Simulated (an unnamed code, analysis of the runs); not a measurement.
**linear As chain: one bond drawn out**

Wanted: the passage from contact to tunnelling in a linear As chain.

Program: the unnamed code. Level of theory: DFT PBE, plane waves, PAW; relaxation of a chain's period, in the first sound run; inputs show where later runs differ. Results are calculated unless marked as measured.

Most raw output is cut from this account.

**1. Starting point**

The cell holds 1 atom: 1 As. Its edges and angles: a = 7.500 Å, b = 7.500 Å, c = 2.213 Å, α = 90.0°, β = 90.0°, γ = 90.0°. Vacuum lies along a and b. The structure's axis is c.

**2. Relaxation of atoms and period**

Band widths follow the bond lengths, so the chain is relaxed first. The atoms and the third cell vector are free; the box across stays fixed as vacuum. Moments are seeded so that a magnetic state can form if it lies lower. A Fermi-Dirac smearing is set since the result may be a metal. The pressure printed is a third of the stress's trace over the whole box, vacuum included; only the stress along the axis is relaxed.

input.yaml reads:

```yaml
crystal:
  lattice:
    - [7.5, 0.0, 0.0]
    - [0.0, 7.5, 0.0]
    - [0.0, 0.0, 2.2134]
  atoms:
    - { symbol: As, position: [0.5, 0.5, 0.0], spin: 0.3 }
magnetization:
  spin_polarized: true
kpoints:
  mp_grid: { grid: [1, 1, 37] }
scf:
  occupations: { method: fermi_dirac, width: 0.05 }
hamiltonian:
  xc: pbe
relax:
  cell: { fix: [a, b, alpha, beta, gamma] }
  max_steps: 60
```

Run with:

```console
dft run input.yaml --threads 4 --pin off --max-ram 8192MiB --backend cpu --events-out ev --progress --plain --runs-dir out
```

The job ended after 2.5 s (4 threads of AMD EPYC 9R45, shared host; peak memory 0.45 GiB; 8.5 s of CPU time).

Step by step:

| step | energy less that of the first step (eV) | largest force component (eV/Å) | pressure (GPa) | volume (Å³) |
| --- | --- | --- | --- | --- |
| 1 | 0.0000 | 0.0000 | 1.86 | 124.50 |
| 2 | -0.0880 | 0.0000 | 0.37 | 129.28 |
| 3 | -0.0912 | 0.0000 | 0.19 | 130.20 |
| 4 | -0.0918 | 0.0000 | 0.11 | 130.71 |
| 5 | -0.0919 | 0.0000 | 0.09 | 130.90 |
| 6* | -0.0921 | 0.0000 | 0.09 | 130.90 |

Relaxation steps marked * repeat the geometry before them on a plane-wave basis chosen anew for their cell, so energy and pressure can jump there.

| cell as run | before | after | change |
| --- | --- | --- | --- |
| c (Å) | 2.213 | 2.327 | +5.1 % |

Final coordinates:

```cif
data_structure
_symmetry_space_group_name_H-M 'P 1'
_symmetry_Int_Tables_number 1
_cell_length_a 7.5000
_cell_length_b 7.5000
_cell_length_c 2.3271
_cell_angle_alpha 90.000
_cell_angle_beta 90.000
_cell_angle_gamma 90.000
_cell_volume 130.90
loop_
_atom_site_label
_atom_site_type_symbol
_atom_site_fract_x
_atom_site_fract_y
_atom_site_fract_z
_atom_site_occupancy
As1 As 0.50000 0.50000 0.00000 1
```

This step gave:

- energy at zero smearing: -4855.0280 eV
- cell length along the wire: 2.327 Å

The cell's length comes to 2.327 Å with no moment.

**3. The perfect wire**

This step: DFT PBE, plane waves, PAW; channels and complex bands of a perfect chain (unnamed code).

At the relaxed period the Bloch states of the perfect chain are found at each energy: those that move forward count the open channels, and those that decay describe how a disturbance dies away inside the wire itself. An energy step of 0.035 eV is under the 0.039 eV that the program asks for its thermal average at 300 K.

input.yaml reads:

```yaml
crystal:
  lattice:
    - [7.5, 0.0, 0.0]
    - [0.0, 7.5, 0.0]
    - [0.0, 0.0, 2.3270618946]
  atoms:
    - { symbol: As, position: [0.5, 0.5, 0.0] }
kpoints:
  mp_grid: { grid: [1, 1, 35] }
scf:
  occupations: { method: fermi_dirac, width: 0.05 }
hamiltonian:
  xc: pbe
output:
  transmission:
    e_range: [-2, 2]
    de: 0.035
    kmesh: [1, 1]
    reduced_basis: true
    leads: [[0, 0]]
```

The job ended after 2.3 s (4 threads; peak memory 0.48 GiB; 7.5 s of CPU time).

Numbers from this step:

| Property | Result |
| --- | --- |
| energy at zero smearing | -4855.0360 eV |
| channels at the energy nearest the Fermi level, one spin | 3 |
| conductance of the lead as this run defines it | 3.000 G₀ |
| band gap | 0 eV |

The open channels of the lead, one spin stays at 3 for energy from -2 to 1.99 eV.

The slowest values at each energy, most degenerate partners merged, listed up to 1.5 1/Å. Table of Im kz of the slowest decaying states by energy, zero at the Fermi level:

| energy (eV) | decay 1 (Å⁻¹) | decay 2 (Å⁻¹) | decay 3 (Å⁻¹) | decay 4 (Å⁻¹) |
| --- | --- | --- | --- | --- |
| -2.0000 | 1.23 | 1.39 | - | - |
| -1.7550 | 1.20 | 1.37 | 1.49 | - |
| -1.5100 | 1.17 | 1.35 | 1.46 | 1.48 |
| -1.2650 | 1.15 | 1.32 | 1.44 | 1.46 |
| -0.9850 | 1.11 | 1.29 | 1.42 | 1.44 |
| -0.7400 | 1.08 | 1.27 | 1.39 | 1.42 |
| -0.4950 | 1.05 | 1.24 | 1.37 | 1.39 |
| -0.2500 | 1.02 | 1.22 | 1.34 | 1.37 |
| -0.0050 | 0.988 | 1.19 | 1.32 | 1.35 |
| 0.2400 | 0.955 | 1.16 | 1.30 | 1.32 |
| 0.4850 | 0.920 | 1.13 | 1.27 | 1.30 |
| 0.7650 | 0.879 | 1.10 | 1.24 | 1.27 |
| 1.0100 | 0.841 | 1.07 | 1.21 | 1.25 |
| 1.2550 | 0.801 | 1.04 | 1.19 | 1.22 |
| 1.5000 | 0.759 | 1.01 | 1.16 | 1.19 |
| 1.7450 | 0.715 | 0.976 | 1.13 | 1.17 |

By hand: the program gives 4.1323 × 10^14 S/m² over the cell's cross-section of 56.25 Å² = 5.625 × 10^-19 m², so one cell conducts 2.324 × 10^-4 S. Divided by G0 = 2e²/h = 7.748 × 10^-5 S this is 3.00 G0, a resistance of 4.30 kΩ.

At the computed energy nearest the Fermi level there are 3 channels a spin, and the thermal average gives 3.00 G₀.

**4. Transmission between the leads, stretch of the bond -0.2 Å**

This step: DFT PBE, plane waves, PAW; transmission of a junction in a chain (unnamed code).

System of this step: linear As chain. The cell holds 14 atoms: 14 As. Its edges and angles: a = 7.500 Å, b = 7.500 Å, c = 32.379 Å, α = 90.0°, β = 90.0°, γ = 90.0°. Vacuum lies along a and b. The structure's axis is c.

The cell is now read as a scatterer between two semi-infinite leads, named by two sites one period apart. The scattering states in its self-consistent potential are matched to the leads' states at each energy. One point across is taken, as for a wire in vacuum.

input.yaml reads:

```yaml
crystal:
  lattice:
    - [7.5, 0.0, 0.0]
    - [0.0, 7.5, 0.0]
    - [0.0, 0.0, 32.378866525]
  atoms:
    - { symbol: As, position: [0.5, 0.5, 0.0] }
    - { symbol: As, position: [0.5, 0.5, 0.071869776] }
    - { symbol: As, position: [0.5, 0.5, 0.143739553] }
    - { symbol: As, position: [0.5, 0.5, 0.215609329] }
    - { symbol: As, position: [0.5, 0.5, 0.287479105] }
    - { symbol: As, position: [0.5, 0.5, 0.359348882] }
    - { symbol: As, position: [0.5, 0.5, 0.431218658] }
    - { symbol: As, position: [0.5, 0.5, 0.496911566] }
    - { symbol: As, position: [0.5, 0.5, 0.568781342] }
    - { symbol: As, position: [0.5, 0.5, 0.640651118] }
    - { symbol: As, position: [0.5, 0.5, 0.712520895] }
    - { symbol: As, position: [0.5, 0.5, 0.784390671] }
    - { symbol: As, position: [0.5, 0.5, 0.856260447] }
    - { symbol: As, position: [0.5, 0.5, 0.928130224] }
kpoints:
  mp_grid: { grid: [1, 1, 4] }
scf:
  occupations: { method: fermi_dirac, width: 0.05 }
hamiltonian:
  xc: pbe
output:
  transmission:
    e_range: [-2, 2]
    de: 0.035
    kmesh: [1, 1]
    reduced_basis: true
    leads: [[13, 0]]
  dos: { projected: true, e_range: [-4, 3] }
  write_potential: true
  write_density: true
  volumetric_format: npy
```

Elapsed: 11 s, on 4 threads; peak memory 3.4 GiB; 41 s of CPU time.

This step gave:

```yaml
energy_at_zero_smearing: -67970.2818 eV
transmission_at_the_energy_nearest_the_fermi_level_one_spin: 2.912
step_of_the_lead_s_hamiltonian: 11.9 meV
conductance_of_the_junction: 2.912 G₀
```

The transmission, one spin by energy, zero at the Fermi level:

| energy (eV) | transmission, one spin |
| --- | --- |
| -2.00 | 2.17 |
| -1.90 | 2.36 |
| -1.79 | 2.47 |
| -1.69 | 2.55 |
| -1.58 | 2.60 |
| -1.48 | 2.64 |
| -1.37 | 2.67 |
| -1.23 | 2.70 |
| -1.12 | 2.71 |
| -1.02 | 2.72 |
| -0.92 | 2.74 |
| -0.81 | 2.77 |
| -0.70 | 2.80 |
| -0.60 | 2.83 |
| -0.49 | 2.86 |
| -0.39 | 2.88 |
| -0.28 | 2.90 |
| -0.18 | 2.91 |
| -0.07 | 2.91 |
| -0.01 | 2.91 |
| 0.07 | 2.91 |
| 0.17 | 2.90 |
| 0.28 | 2.90 |
| 0.38 | 2.89 |
| 0.48 | 2.88 |
| 0.59 | 2.87 |
| 0.69 | 2.87 |
| 0.80 | 2.86 |
| 0.91 | 2.86 |
| 1.01 | 2.86 |
| 1.11 | 2.86 |
| 1.22 | 2.86 |
| 1.36 | 2.86 |
| 1.47 | 2.85 |
| 1.57 | 2.85 |
| 1.68 | 2.84 |
| 1.78 | 2.83 |
| 1.89 | 2.82 |
| 1.99 | 2.81 |

The open channels of the lead, one spin stays at 3 for energy from -2 to 1.99 eV.

Projected DOS an atom over height of the atomic layer and energy from the Fermi level. Layers: As As As As As As As As As As As As As As (hydrogen named only where alone); broadened by a Gaussian of 0.15 eV, since few k-points sample the long cell.

Values in states/eV, 22 rows by 14 columns, each cell a mean:
```
0.39 0.40 0.65 0.69 0.46 0.43 0.43 0.46 0.69 0.65 0.40 0.39 0.70 0.70
0.49 0.47 0.59 0.60 0.45 0.47 0.47 0.45 0.60 0.59 0.47 0.49 0.58 0.58
0.86 0.61 0.53 0.80 0.69 0.51 0.51 0.69 0.80 0.53 0.61 0.86 0.56 0.56
0.69 0.55 0.50 0.67 0.59 0.47 0.47 0.59 0.67 0.50 0.55 0.69 0.52 0.52
0.44 0.71 0.49 0.55 0.69 0.43 0.43 0.69 0.55 0.49 0.71 0.44 0.62 0.62
0.52 0.81 0.52 0.71 0.69 0.54 0.54 0.69 0.71 0.52 0.81 0.52 0.70 0.70
0.71 0.59 0.75 0.56 0.79 0.51 0.51 0.79 0.56 0.75 0.59 0.71 0.64 0.64
0.78 0.60 0.82 0.58 0.86 0.55 0.55 0.86 0.58 0.82 0.60 0.78 0.67 0.67
0.83 0.62 0.88 0.58 0.93 0.54 0.54 0.93 0.58 0.88 0.62 0.83 0.71 0.71
0.83 0.66 0.91 0.57 0.99 0.53 0.53 0.99 0.57 0.91 0.66 0.83 0.75 0.75
0.61 1.13 0.68 0.86 1.01 0.57 0.57 1.01 0.86 0.68 1.13 0.61 0.96 0.96
1.01 1.10 0.69 1.18 1.07 0.61 0.61 1.07 1.18 0.69 1.10 1.01 0.93 0.93
1.31 0.98 1.07 1.63 1.10 0.69 0.69 1.10 1.63 1.07 0.98 1.31 1.17 1.17
1.37 1.50 1.91 1.80 0.94 0.71 0.71 0.94 1.80 1.91 1.50 1.37 1.60 1.60
2.00 2.10 1.91 1.43 0.98 1.40 1.40 0.98 1.43 1.91 2.10 2.00 1.94 1.94
0.83 0.80 0.72 0.78 1.31 2.95 2.95 1.31 0.78 0.72 0.80 0.83 0.84 0.84
0.14 0.16 0.18 0.27 0.52 1.15 1.15 0.52 0.27 0.18 0.16 0.14 0.13 0.13
0.13 0.14 0.15 0.15 0.16 0.20 0.20 0.16 0.15 0.15 0.14 0.13 0.12 0.12
0.12 0.14 0.15 0.13 0.12 0.10 0.10 0.12 0.13 0.15 0.14 0.12 0.11 0.11
0.10 0.10 0.10 0.10 0.09 0.09 0.09 0.09 0.10 0.10 0.10 0.10 0.10 0.10
0.14 0.12 0.11 0.11 0.13 0.13 0.13 0.13 0.11 0.11 0.12 0.14 0.15 0.15
0.16 0.14 0.13 0.13 0.15 0.14 0.14 0.15 0.13 0.13 0.14 0.16 0.17 0.17
```
Columns: height of the atomic layer (Å) from 2.33 to 32.4; rows upwards: energy from the Fermi level (eV) from -3.98 to 1.47.

By hand: the program gives 4.0108 × 10^14 S/m² over the cell's cross-section of 56.25 Å² = 5.625 × 10^-19 m², so one cell conducts 2.256 × 10^-4 S. Divided by G0 = 2e²/h = 7.748 × 10^-5 S this is 2.91 G0, a resistance of 4.43 kΩ.

The conductance is 2.91 G₀, with 3 channels a spin open in the lead. The lead's Hamiltonian steps by 11.9 meV, which the program lets pass, though it counts in the error estimate.

**5. Transmission, stretch of the bond 0.3 Å**

The bond is now opened by 0.3 Å, the other bonds kept.

The cell differs from the one that the last finished run ended in (c 32.379 → 32.879 Å).

input.yaml, the sections that differ from step 4:

```yaml
crystal:
  lattice:
    - [7.5, 0.0, 0.0]
    - [0.0, 7.5, 0.0]
    - [0.0, 0.0, 32.878866525]
  atoms:
    - { symbol: As, position: [0.5, 0.5, 0.0] }
    - { symbol: As, position: [0.5, 0.5, 0.070776828] }
    - { symbol: As, position: [0.5, 0.5, 0.141553657] }
    - { symbol: As, position: [0.5, 0.5, 0.212330485] }
    - { symbol: As, position: [0.5, 0.5, 0.283107314] }
    - { symbol: As, position: [0.5, 0.5, 0.353884142] }
    - { symbol: As, position: [0.5, 0.5, 0.424660971] }
    - { symbol: As, position: [0.5, 0.5, 0.504562201] }
    - { symbol: As, position: [0.5, 0.5, 0.575339029] }
    - { symbol: As, position: [0.5, 0.5, 0.646115858] }
    - { symbol: As, position: [0.5, 0.5, 0.716892686] }
    - { symbol: As, position: [0.5, 0.5, 0.787669515] }
    - { symbol: As, position: [0.5, 0.5, 0.858446343] }
    - { symbol: As, position: [0.5, 0.5, 0.929223172] }
# kpoints, scf, hamiltonian, output: as in step 4
```

Elapsed: 13 s, on 4 threads; peak memory 3.4 GiB; 50 s of CPU time.

This step gave:

| Quantity | Value |
| --- | --- |
| energy at zero smearing | -67970.3314 eV |
| transmission at the energy nearest the Fermi level, one spin | 2.766 |
| step of the lead's Hamiltonian | 25 meV |
| conductance of the junction | 2.764 G₀ |

Table of transmission, one spin by energy, zero at the Fermi level:

| energy (eV) | transmission, one spin |
| --- | --- |
| -2.00 | 1.62 |
| -1.90 | 1.81 |
| -1.79 | 1.96 |
| -1.69 | 2.07 |
| -1.58 | 2.16 |
| -1.48 | 2.24 |
| -1.37 | 2.30 |
| -1.23 | 2.33 |
| -1.12 | 2.34 |
| -1.02 | 2.35 |
| -0.92 | 2.36 |
| -0.81 | 2.40 |
| -0.70 | 2.45 |
| -0.60 | 2.52 |
| -0.49 | 2.60 |
| -0.39 | 2.67 |
| -0.28 | 2.72 |
| -0.18 | 2.75 |
| -0.07 | 2.77 |
| -0.04 | 2.77 |
| -0.01 | 2.77 |
| 0.07 | 2.76 |
| 0.17 | 2.74 |
| 0.28 | 2.72 |
| 0.38 | 2.70 |
| 0.48 | 2.68 |
| 0.59 | 2.66 |
| 0.69 | 2.65 |
| 0.80 | 2.65 |
| 0.91 | 2.65 |
| 1.01 | 2.66 |
| 1.11 | 2.66 |
| 1.22 | 2.66 |
| 1.36 | 2.65 |
| 1.47 | 2.65 |
| 1.57 | 2.63 |
| 1.68 | 2.62 |
| 1.78 | 2.60 |
| 1.89 | 2.58 |
| 1.99 | 2.56 |

Projected DOS an atom over height of the atomic layer and energy from the Fermi level. Layers: As As As As As As As As As As As As As As (hydrogen named only where alone); broadened by a Gaussian of 0.15 eV, since few k-points sample the long cell.

Values in states/eV, 22 rows by 14 columns, each cell a mean:
```
0.79 0.78 0.44 0.41 0.73 0.77 0.77 0.73 0.41 0.44 0.78 0.79 0.40 0.40
0.58 0.59 0.40 0.39 0.61 0.58 0.58 0.61 0.39 0.40 0.59 0.58 0.41 0.41
0.46 0.74 0.79 0.48 0.65 0.87 0.87 0.65 0.48 0.79 0.74 0.46 0.77 0.77
0.46 0.68 0.74 0.46 0.63 0.80 0.80 0.63 0.46 0.74 0.68 0.46 0.72 0.72
0.67 0.37 0.64 0.56 0.40 0.75 0.75 0.40 0.56 0.64 0.37 0.67 0.48 0.48
0.83 0.45 0.80 0.65 0.54 0.90 0.90 0.54 0.65 0.80 0.45 0.83 0.59 0.59
0.58 0.77 0.52 0.84 0.46 0.93 0.93 0.46 0.84 0.52 0.77 0.58 0.68 0.68
0.56 0.81 0.48 0.88 0.44 0.95 0.95 0.44 0.88 0.48 0.81 0.56 0.70 0.70
0.69 0.93 0.60 1.00 0.51 1.10 1.10 0.51 1.00 0.60 0.93 0.69 0.83 0.83
0.79 0.72 0.75 0.84 0.53 1.05 1.05 0.53 0.84 0.75 0.72 0.79 0.75 0.75
1.12 0.50 1.21 0.66 0.79 1.16 1.16 0.79 0.66 1.21 0.50 1.12 0.77 0.77
0.75 0.99 1.18 0.53 1.15 1.20 1.20 1.15 0.53 1.18 0.99 0.75 1.02 1.02
1.17 1.38 0.98 0.83 1.70 1.36 1.36 1.70 0.83 0.98 1.38 1.17 1.10 1.10
1.69 1.44 1.34 1.85 2.24 1.34 1.34 2.24 1.85 1.34 1.44 1.69 1.58 1.58
1.96 1.98 2.20 2.19 1.77 0.88 0.88 1.77 2.19 2.20 1.98 1.96 1.97 1.97
0.84 0.83 0.82 0.68 0.49 0.27 0.27 0.49 0.68 0.82 0.83 0.84 0.81 0.81
0.17 0.15 0.16 0.17 0.16 0.15 0.15 0.16 0.17 0.16 0.15 0.17 0.19 0.19
0.15 0.13 0.14 0.16 0.16 0.18 0.18 0.16 0.16 0.14 0.13 0.15 0.17 0.17
0.14 0.12 0.11 0.13 0.15 0.18 0.18 0.15 0.13 0.11 0.12 0.14 0.16 0.16
0.08 0.08 0.08 0.08 0.09 0.10 0.10 0.09 0.08 0.08 0.08 0.08 0.09 0.09
0.11 0.13 0.14 0.14 0.12 0.11 0.11 0.12 0.14 0.14 0.13 0.11 0.10 0.10
0.15 0.17 0.19 0.19 0.17 0.17 0.17 0.17 0.19 0.19 0.17 0.15 0.14 0.14
```
Columns: height of the atomic layer (Å) from 2.33 to 32.9 (not evenly spaced); rows upwards: energy from the Fermi level (eV) from -3.98 to 1.47.

The conductance is 2.76 G₀, with 3 channels a spin open in the lead. The conductance is 0.95 times that of the last run that gave one. The lead's Hamiltonian steps by 25.0 meV, which the program calls too much for a lead.

**6. Conductance and thermopower from T(E)**

This step: Landauer integrals over the computed T(E), interpolated linearly between its energies (analysis of the runs above).

Conductance and thermopower are moments of T(E) over the thermal window; sliding the window along E stands for a gate that leaves T(E) rigid.

This step gave:

| Item | Value |
| --- | --- |
| conductance at 300 K, interpolated from T(E) | 2.764 G₀ |
| thermopower at 300 K | 0.1118 μV/K |
| Lorenz number over L0 | 0.9979 |

T(E) held rigid; rough near sharp steps of T(E). Conductance at 300 K against shift of the leads' level:

| shift of the leads' level (eV) | conductance at 300 K (G₀) |
| --- | --- |
| -1.65 | 2.10 |
| -1.55 | 2.18 |
| -1.45 | 2.25 |
| -1.40 | 2.28 |
| -1.30 | 2.32 |
| -1.20 | 2.34 |
| -1.10 | 2.34 |
| -1.05 | 2.34 |
| -0.95 | 2.36 |
| -0.85 | 2.38 |
| -0.75 | 2.43 |
| -0.65 | 2.49 |
| -0.60 | 2.53 |
| -0.50 | 2.60 |
| -0.40 | 2.66 |
| -0.30 | 2.71 |
| -0.20 | 2.75 |
| -0.15 | 2.76 |
| -0.05 | 2.76 |
| 0.05 | 2.76 |
| 0.15 | 2.75 |
| 0.20 | 2.74 |
| 0.30 | 2.71 |
| 0.40 | 2.69 |
| 0.50 | 2.67 |
| 0.60 | 2.66 |
| 0.65 | 2.66 |
| 0.75 | 2.65 |
| 0.85 | 2.65 |
| 0.95 | 2.66 |
| 1.05 | 2.66 |
| 1.10 | 2.66 |
| 1.20 | 2.66 |
| 1.30 | 2.66 |
| 1.40 | 2.65 |
| 1.45 | 2.65 |
| 1.55 | 2.63 |
| 1.65 | 2.62 |

T(E) held rigid; rough near sharp steps of T(E). The thermopower at 300 K by shift of the leads' level:

| shift of the leads' level (eV) | thermopower at 300 K (μV/K) |
| --- | --- |
| -1.65 | -3.26 |
| -1.55 | -2.64 |
| -1.40 | -1.55 |
| -1.30 | -0.819 |
| -1.20 | -0.315 |
| -1.10 | -0.162 |
| -0.95 | -0.584 |
| -0.85 | -1.12 |
| -0.75 | -1.64 |
| -0.65 | -1.98 |
| -0.50 | -1.95 |
| -0.40 | -1.61 |
| -0.30 | -1.14 |
| -0.15 | -0.444 |
| -0.05 | -0.0535 |
| 0.05 | 0.256 |
| 0.15 | 0.473 |
| 0.30 | 0.603 |
| 0.40 | 0.559 |
| 0.50 | 0.437 |
| 0.65 | 0.192 |
| 0.75 | 0.0455 |
| 0.85 | -0.0530 |
| 0.95 | -0.0917 |
| 1.10 | -0.0444 |
| 1.20 | 0.0368 |
| 1.30 | 0.137 |
| 1.40 | 0.237 |
| 1.55 | 0.361 |
| 1.65 | 0.415 |

The two levels move by half the bias each and T(E) is held rigid. The current from the zero-bias T(E) by bias:

| bias (V) | current from the zero-bias T(E) (μA) |
| --- | --- |
| 0.000 | 0 |
| 0.100 | 21.4 |
| 0.200 | 42.8 |
| 0.300 | 64.2 |
| 0.400 | 85.4 |
| 0.500 | 107 |
| 0.600 | 128 |
| 0.700 | 149 |
| 0.800 | 169 |
| 0.900 | 190 |
| 1.000 | 211 |
| 1.100 | 231 |
| 1.200 | 251 |
| 1.300 | 271 |
| 1.400 | 291 |
| 1.500 | 311 |
| 1.600 | 330 |
| 1.700 | 350 |
| 1.800 | 369 |
| 1.900 | 389 |
| 2.000 | 408 |

By hand, Mott's formula: S = −(π²k²T/3e) d ln T/dE, and π²k²T/3e = 7.33 μV/K × eV at 300 K. The computed T is 2.77 at -0.075 eV and 2.76 at +0.065 eV, so d ln T/dE ≈ -0.0141 per eV and S ≈ 0.103 μV/K, against 0.112 from the integrals.

The thermopower is 0.112 μV/K. The Lorenz ratio is 1.00, where the Wiedemann-Franz law gives 1. Moving the level by up to 0.1 eV either way gives -0.24 to 0.38 μV/K.

**7. Transmission, stretch of the bond 0.7 Å**

This step: DFT PBE, plane waves, PAW; transmission of a junction in a chain (unnamed code).

The bond is now opened by 0.7 Å, the other bonds kept.

The cell differs from the one that the last finished run ended in (c 32.879 → 33.279 Å).

input.yaml, the sections that differ from step 5:

```yaml
crystal:
  lattice:
    - [7.5, 0.0, 0.0]
    - [0.0, 7.5, 0.0]
    - [0.0, 0.0, 33.278866525]
  atoms:
    - { symbol: As, position: [0.5, 0.5, 0.0] }
    - { symbol: As, position: [0.5, 0.5, 0.069926116] }
    - { symbol: As, position: [0.5, 0.5, 0.139852233] }
    - { symbol: As, position: [0.5, 0.5, 0.209778349] }
    - { symbol: As, position: [0.5, 0.5, 0.279704466] }
    - { symbol: As, position: [0.5, 0.5, 0.349630582] }
    - { symbol: As, position: [0.5, 0.5, 0.419556698] }
    - { symbol: As, position: [0.5, 0.5, 0.510517185] }
    - { symbol: As, position: [0.5, 0.5, 0.580443302] }
    - { symbol: As, position: [0.5, 0.5, 0.650369418] }
    - { symbol: As, position: [0.5, 0.5, 0.720295534] }
    - { symbol: As, position: [0.5, 0.5, 0.790221651] }
    - { symbol: As, position: [0.5, 0.5, 0.860147767] }
    - { symbol: As, position: [0.5, 0.5, 0.930073884] }
# kpoints, scf, hamiltonian, output: as in step 5
```

Wall time 13 s (4 threads); peak memory 3.4 GiB; 48 s of CPU time.

The conductance is 1.85 G₀, with 3 channels a spin open in the lead. The conductance is 0.67 times that of the last run that gave one. The lead's Hamiltonian steps by 56.8 meV, which the program calls too much for a lead.

(Continued in part 2 of 3.)

[Logs are printed without paths, hosts, clocks, repeated set-up lines and the standing remarks that a program may print on its own settings, such as how far it seeks lower states.]

[Hosts, paths, dates, database ids (printed as entryN), source tags and the programs' standing remarks are cut or masked in the printed files.]
